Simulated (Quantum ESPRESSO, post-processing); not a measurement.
# F-CC-F chair, 1 layer: a series in biaxial strain, part 6 of 6

Wanted: a table for F-CC-F chair, 1 layer against biaxial strain, and what can be fitted to it.

Quantum ESPRESSO 7.5; plane-wave DFT, PBE, GBRV ultrasoft pseudopotentials.

So far. Step 2 (Variable-cell relaxation of the reference):  The last row is no step: it is a fresh SCF in the final cell with a new plane-wave basis, -1 meV from the row before. Step 6 (Bands along a path, -4 %): Along this path the valence top lies at Γ and the conduction bottom at Γ.

### 11. Relaxation with pw.x, 4 %

File m8.relax.in:

```
&control
  prefix = 'm8.relax'
  outdir = './out'
  pseudo_dir = './pseudo'
  nstep = 40
  forc_conv_thr = 0.0003
  calculation = 'relax'
  tstress = .true.
/
&system
  ibrav = 0
  nat = 4
  ntyp = 2
  ecutwfc = 50
  ecutrho = 250
  occupations = 'smearing'
  smearing = 'fd'
  degauss = 0.002
/
&electrons
  conv_thr = 1e-09
  mixing_beta = 0.4
  electron_maxstep = 120
  mixing_mode = 'plain'
/
&ions
/
ATOMIC_SPECIES
  F   18.9984  f_pbe_v1.4.uspp.F.UPF
  C   12.0110  c_pbe_v1.2.uspp.F.UPF
CELL_PARAMETERS angstrom
  2.70966404800000 0.00000000000000 0.00000000000000
  -1.35483202400000 2.34663790088000 0.00000000000000
  0.00000000000000 0.00000000000000 18.16666666700000
ATOMIC_POSITIONS crystal
  F   0.666666666700 0.333333333300 0.410582410800
  C   0.666666666700 0.333333333300 0.486538502600
  C   0.333333333300 0.666666666700 0.513461497400
  F   0.333333333300 0.666666666700 0.589417589200
K_POINTS automatic
  12 12 1 0 0 0
```

The run is started by

```console
$ OMP_NUM_THREADS=1 mpirun -n 4 pw.x -nk 4 -in m8.relax.in > m8.relax.out
```

What it wrote:

```text
[banner, memory and clock lines left out]
Program PWSCF v.7.5 starts
[...]
Message from routine setup:
[...]
number of electrons       =        22.00
     number of Kohn-Sham states=           15
     kinetic-energy cutoff     =      50.0000  Ry
     charge density cutoff     =     250.0000  Ry
[...]
number of k points=    19  Fermi-Dirac smearing, width (Ry)=  0.0020
[...]
Dense  grid:    51899 G-vectors     FFT dimensions: (  25,  25, 180)
[...]
negative rho (up, down):  2.082E-04 0.000E+00
     Starting wfcs are   16 randomized atomic wfcs
[...]
negative rho (up, down):  1.447E-04 0.000E+00
[...]
estimated scf accuracy    <       0.19881851 Ry
[...]
negative rho (up, down):  1.114E-04 0.000E+00
[...]
estimated scf accuracy    <       0.03873922 Ry
[...]
negative rho (up, down):  1.319E-04 0.000E+00
[...]
estimated scf accuracy    <       0.00947650 Ry
[...]
negative rho (up, down):  1.198E-04 0.000E+00
[...]
estimated scf accuracy    <       0.00032236 Ry
[...]
negative rho (up, down):  1.011E-04 0.000E+00
[...]
estimated scf accuracy    <       0.00004699 Ry
[...]
negative rho (up, down):  9.446E-05 0.000E+00
[...]
estimated scf accuracy    <       0.00001550 Ry
[...]
negative rho (up, down):  9.143E-05 0.000E+00
[...]
estimated scf accuracy    <       0.00000102 Ry
[...]
negative rho (up, down):  9.030E-05 0.000E+00
[...]
estimated scf accuracy    <       0.00000010 Ry
[...]
negative rho (up, down):  8.983E-05 0.000E+00
[...]
estimated scf accuracy    <          8.8E-09 Ry
[...]
negative rho (up, down):  8.951E-05 0.000E+00
[...]
the Fermi energy is    -2.6721 ev
!    total energy              =    -120.12167493 Ry
     estimated scf accuracy    <          2.2E-10 Ry
     smearing contrib. (-TS)   =       0.00000000 Ry
     internal energy E=F+TS    =    -120.12167493 Ry
[...]
one-electron contribution =    -882.19359403 Ry
     hartree contribution      =     446.72249458 Ry
     xc contribution           =     -25.71844686 Ry
     ewald contribution        =     341.06787138 Ry
     convergence has been achieved in  10 iterations
     negative rho (up, down):  8.951E-05 0.000E+00
[...]
Total force =     0.006738     Total SCF correction =     0.000056
[...]
negative rho (up, down):  8.951E-05 0.000E+00
[...]
negative rho (up, down):  9.039E-05 0.000E+00
[...]
negative rho (up, down):  8.989E-05 0.000E+00
[...]
estimated scf accuracy    <       0.00001357 Ry
[...]
negative rho (up, down):  8.958E-05 0.000E+00
[...]
estimated scf accuracy    <       0.00000223 Ry
[...]
negative rho (up, down):  8.941E-05 0.000E+00
[...]
estimated scf accuracy    <       0.00000025 Ry
[...]
negative rho (up, down):  8.930E-05 0.000E+00
[...]
estimated scf accuracy    <       0.00000002 Ry
[...]
negative rho (up, down):  8.924E-05 0.000E+00
[...]
estimated scf accuracy    <          1.9E-09 Ry
[...]
negative rho (up, down):  8.915E-05 0.000E+00
[...]
the Fermi energy is    -2.6679 ev
!    total energy              =    -120.12169885 Ry
     estimated scf accuracy    <          3.9E-10 Ry
     smearing contrib. (-TS)   =       0.00000000 Ry
     internal energy E=F+TS    =    -120.12169885 Ry
[...]
one-electron contribution =    -883.02285421 Ry
     hartree contribution      =     447.13784037 Ry
     xc contribution           =     -25.72433166 Ry
     ewald contribution        =     341.48764666 Ry
     convergence has been achieved in   6 iterations
     negative rho (up, down):  8.915E-05 0.000E+00
[...]
Total force =     0.003230     Total SCF correction =     0.000109
[...]
negative rho (up, down):  8.915E-05 0.000E+00
[...]
negative rho (up, down):  8.725E-05 0.000E+00
[...]
negative rho (up, down):  8.794E-05 0.000E+00
[...]
estimated scf accuracy    <       0.00000338 Ry
[...]
negative rho (up, down):  8.836E-05 0.000E+00
[...]
estimated scf accuracy    <       0.00000071 Ry
[...]
negative rho (up, down):  8.859E-05 0.000E+00
[...]
estimated scf accuracy    <       0.00000019 Ry
[...]
negative rho (up, down):  8.875E-05 0.000E+00
[...]
estimated scf accuracy    <          7.9E-09 Ry
[...]
negative rho (up, down):  8.885E-05 0.000E+00
[...]
estimated scf accuracy    <          3.0E-09 Ry
[...]
negative rho (up, down):  8.892E-05 0.000E+00
[...]
estimated scf accuracy    <          6.0E-10 Ry
[...]
negative rho (up, down):  8.895E-05 0.000E+00
[...]
estimated scf accuracy    <          1.1E-11 Ry
[...]
negative rho (up, down):  8.901E-05 0.000E+00
[...]
the Fermi energy is    -2.6574 ev
!    total energy              =    -120.12170483 Ry
     estimated scf accuracy    <          3.1E-12 Ry
     smearing contrib. (-TS)   =       0.00000000 Ry
     internal energy E=F+TS    =    -120.12170483 Ry
[...]
one-electron contribution =    -883.36911668 Ry
     hartree contribution      =     447.30960699 Ry
     xc contribution           =     -25.72576800 Ry
     ewald contribution        =     341.66357286 Ry
     convergence has been achieved in   8 iterations
     negative rho (up, down):  8.901E-05 0.000E+00
[...]
Total force =     0.000171     Total SCF correction =     0.000007
[...]
negative rho (up, down):  8.901E-05 0.000E+00
[...]
```

Wall time 17 s (4 MPI ranks of Arm Neoverse V1, shared host); peak memory 0.35 GiB; 67 s of CPU time.

Hardly anything moved in the relaxation; the energy changed by under 0.2 meV an atom.

Read from the output:

| Item | Value |
| --- | --- |
| free energy | -1634.3391 eV |
| Fermi energy | -2.657 eV |

### 12. Self-consistent run, 4 %

File m8.scf.in:

```
&control
  prefix = 'm8.scf'
  outdir = './out'
  pseudo_dir = './pseudo'
  calculation = 'scf'
  tprnfor = .true.
/
&system
  ibrav = 0
  nat = 4
  ntyp = 2
  ecutwfc = 40
  ecutrho = 200
  occupations = 'smearing'
  smearing = 'fd'
  degauss = 0.002
  nbnd = 15
/
&electrons
  conv_thr = 1e-09
  mixing_beta = 0.4
  electron_maxstep = 120
  mixing_mode = 'plain'
/
ATOMIC_SPECIES
  F   18.9984  f_pbe_v1.4.uspp.F.UPF
  C   12.0110  c_pbe_v1.2.uspp.F.UPF
CELL_PARAMETERS angstrom
  2.70966404800000 0.00000000000000 0.00000000000000
  -1.35483202400000 2.34663790088000 0.00000000000000
  0.00000000000000 0.00000000000000 18.16666666700000
ATOMIC_POSITIONS crystal
  F   0.666666666700 0.333333333300 0.410774395900
  C   0.666666666700 0.333333333300 0.486569487700
  C   0.333333333300 0.666666666700 0.513430512300
  F   0.333333333300 0.666666666700 0.589225604100
K_POINTS automatic
  12 12 1 0 0 0
```

The run is started by

```console
$ OMP_NUM_THREADS=1 mpirun -n 4 pw.x -nk 4 -in m8.scf.in > m8.scf.out
```

What it wrote:

```text
[banner, memory and clock lines left out]
Program PWSCF v.7.5 starts
[...]
Message from routine setup:
[...]
number of electrons       =        22.00
     number of Kohn-Sham states=           15
     kinetic-energy cutoff     =      40.0000  Ry
     charge density cutoff     =     200.0000  Ry
[...]
number of k points=    19  Fermi-Dirac smearing, width (Ry)=  0.0020
[...]
Dense  grid:    37319 G-vectors     FFT dimensions: (  24,  24, 160)
[...]
negative rho (up, down):  4.262E-04 0.000E+00
     Starting wfcs are   16 randomized atomic wfcs
[...]
negative rho (up, down):  2.126E-04 0.000E+00
[...]
estimated scf accuracy    <       0.19848865 Ry
[...]
negative rho (up, down):  1.318E-04 0.000E+00
[...]
estimated scf accuracy    <       0.03857977 Ry
[...]
negative rho (up, down):  2.083E-04 0.000E+00
[...]
estimated scf accuracy    <       0.00941084 Ry
[...]
negative rho (up, down):  2.076E-04 0.000E+00
[...]
estimated scf accuracy    <       0.00032188 Ry
[...]
negative rho (up, down):  1.973E-04 0.000E+00
[...]
estimated scf accuracy    <       0.00004414 Ry
[...]
negative rho (up, down):  2.007E-04 0.000E+00
[...]
estimated scf accuracy    <       0.00001443 Ry
[...]
negative rho (up, down):  2.052E-04 0.000E+00
[...]
estimated scf accuracy    <       0.00000094 Ry
[...]
negative rho (up, down):  2.088E-04 0.000E+00
[...]
estimated scf accuracy    <       0.00000008 Ry
[...]
negative rho (up, down):  2.112E-04 0.000E+00
[...]
estimated scf accuracy    <          7.4E-09 Ry
[...]
negative rho (up, down):  2.154E-04 0.000E+00
[...]
the Fermi energy is    -2.6569 ev
!    total energy              =    -120.12065648 Ry
     estimated scf accuracy    <          2.1E-10 Ry
     smearing contrib. (-TS)   =       0.00000000 Ry
     internal energy E=F+TS    =    -120.12065648 Ry
[...]
one-electron contribution =    -883.36565326 Ry
     hartree contribution      =     447.30703138 Ry
     xc contribution           =     -25.72560685 Ry
     ewald contribution        =     341.66357226 Ry
     convergence has been achieved in  10 iterations
     negative rho (up, down):  2.154E-04 0.000E+00
[...]
Total force =     0.000518     Total SCF correction =     0.000065
[...]
```

Elapsed: 6.1 s, on 4 MPI ranks; peak memory 0.31 GiB; 24 s of CPU time.

Read from the output:

* free energy: -1634.3248 eV
* valence top, on the run's zero: -4.175 eV
* conduction bottom, on the run's zero: -1.006 eV
* gap by band count: 3.169 eV

### 13. The series side by side

The series in one table, energies over the lowest:

| biaxial strain | energy (eV) | gap along the path (eV) | upper vacuum level over the valence top of the mesh (eV) | lower vacuum level over that top (eV) |
| --- | --- | --- | --- | --- |
| -4 % | 0.1740 | 2.946 | 7.71 | 7.71 |
| -3 % | 0.0953 | 3.01 | 7.77 | 7.77 |
| -2 % | 0.0413 | 3.064 | 7.819 | 7.819 |
| -1 % | 0.0102 | 3.107 | 7.858 | 7.858 |
| 0 % | 0.0000 | 3.14 | 7.886 | 7.886 |
| 1 % | 0.0089 | 3.163 | 7.906 | 7.906 |
| 2 % | 0.0354 | 3.176 | 7.918 | 7.917 |
| 3 % | 0.0777 | 3.177 | 7.923 | 7.923 |
| 4 % | 0.1344 | 3.169 | 7.917 | 7.917 |

### 14. A check by hand

A parabola through the energies within ±2 % has E = 95.91 eV × ε² -0.132 eV × ε; for the curvature, over A = 5.879 Å² this is 95.91 × 1/5.879 × 16.02 = 261 N/m.

### 15. Outcome

| Item | Value |
| --- | --- |
| C11 + C12 | 261 N/m |
| gap along the path, at -4 % and at 4 % | 2.95, 3.17 eV |
| upper vacuum level over the valence top of the mesh, at -4 % and at 4 % | 7.71, 7.92 eV |
| lower vacuum level over that top, at -4 % and at 4 % | 7.71, 7.92 eV |

In words: The series holds 9 members; C11 + C12: 261 N/m (PBE, GBRV ultrasoft). The energy is lowest near zero strain. From -4 % to 4 % the gap along the path goes from 2.95 to 3.17 eV by way of 3.18 at 3 %. From -4 % to 4 % the upper vacuum level over the valence top of the mesh goes from 7.71 to 7.92 eV by way of 7.92 at 3 %. From -4 % to 4 % the lower vacuum level over that top goes from 7.71 to 7.92 eV by way of 7.92 at 3 %. Semilocal gaps are too small; the 1×1 cell can't ripple over many cells under compression as a free sheet would. No spin-orbit coupling.

[Logs are printed without paths, hosts, clocks, repeated set-up lines and the standing remarks that a program may print on its own settings, such as how far it seeks lower states.]

[Hosts, paths, dates, database ids (printed as entryN), source tags and the programs' standing remarks are cut or masked in the printed files.]

[Maps of the electrostatic potential energy from the unnamed code leave out the sawtooth potential of an applied field or a dipole correction, so their vacuum need not be flat; planar profiles and work functions include it.]
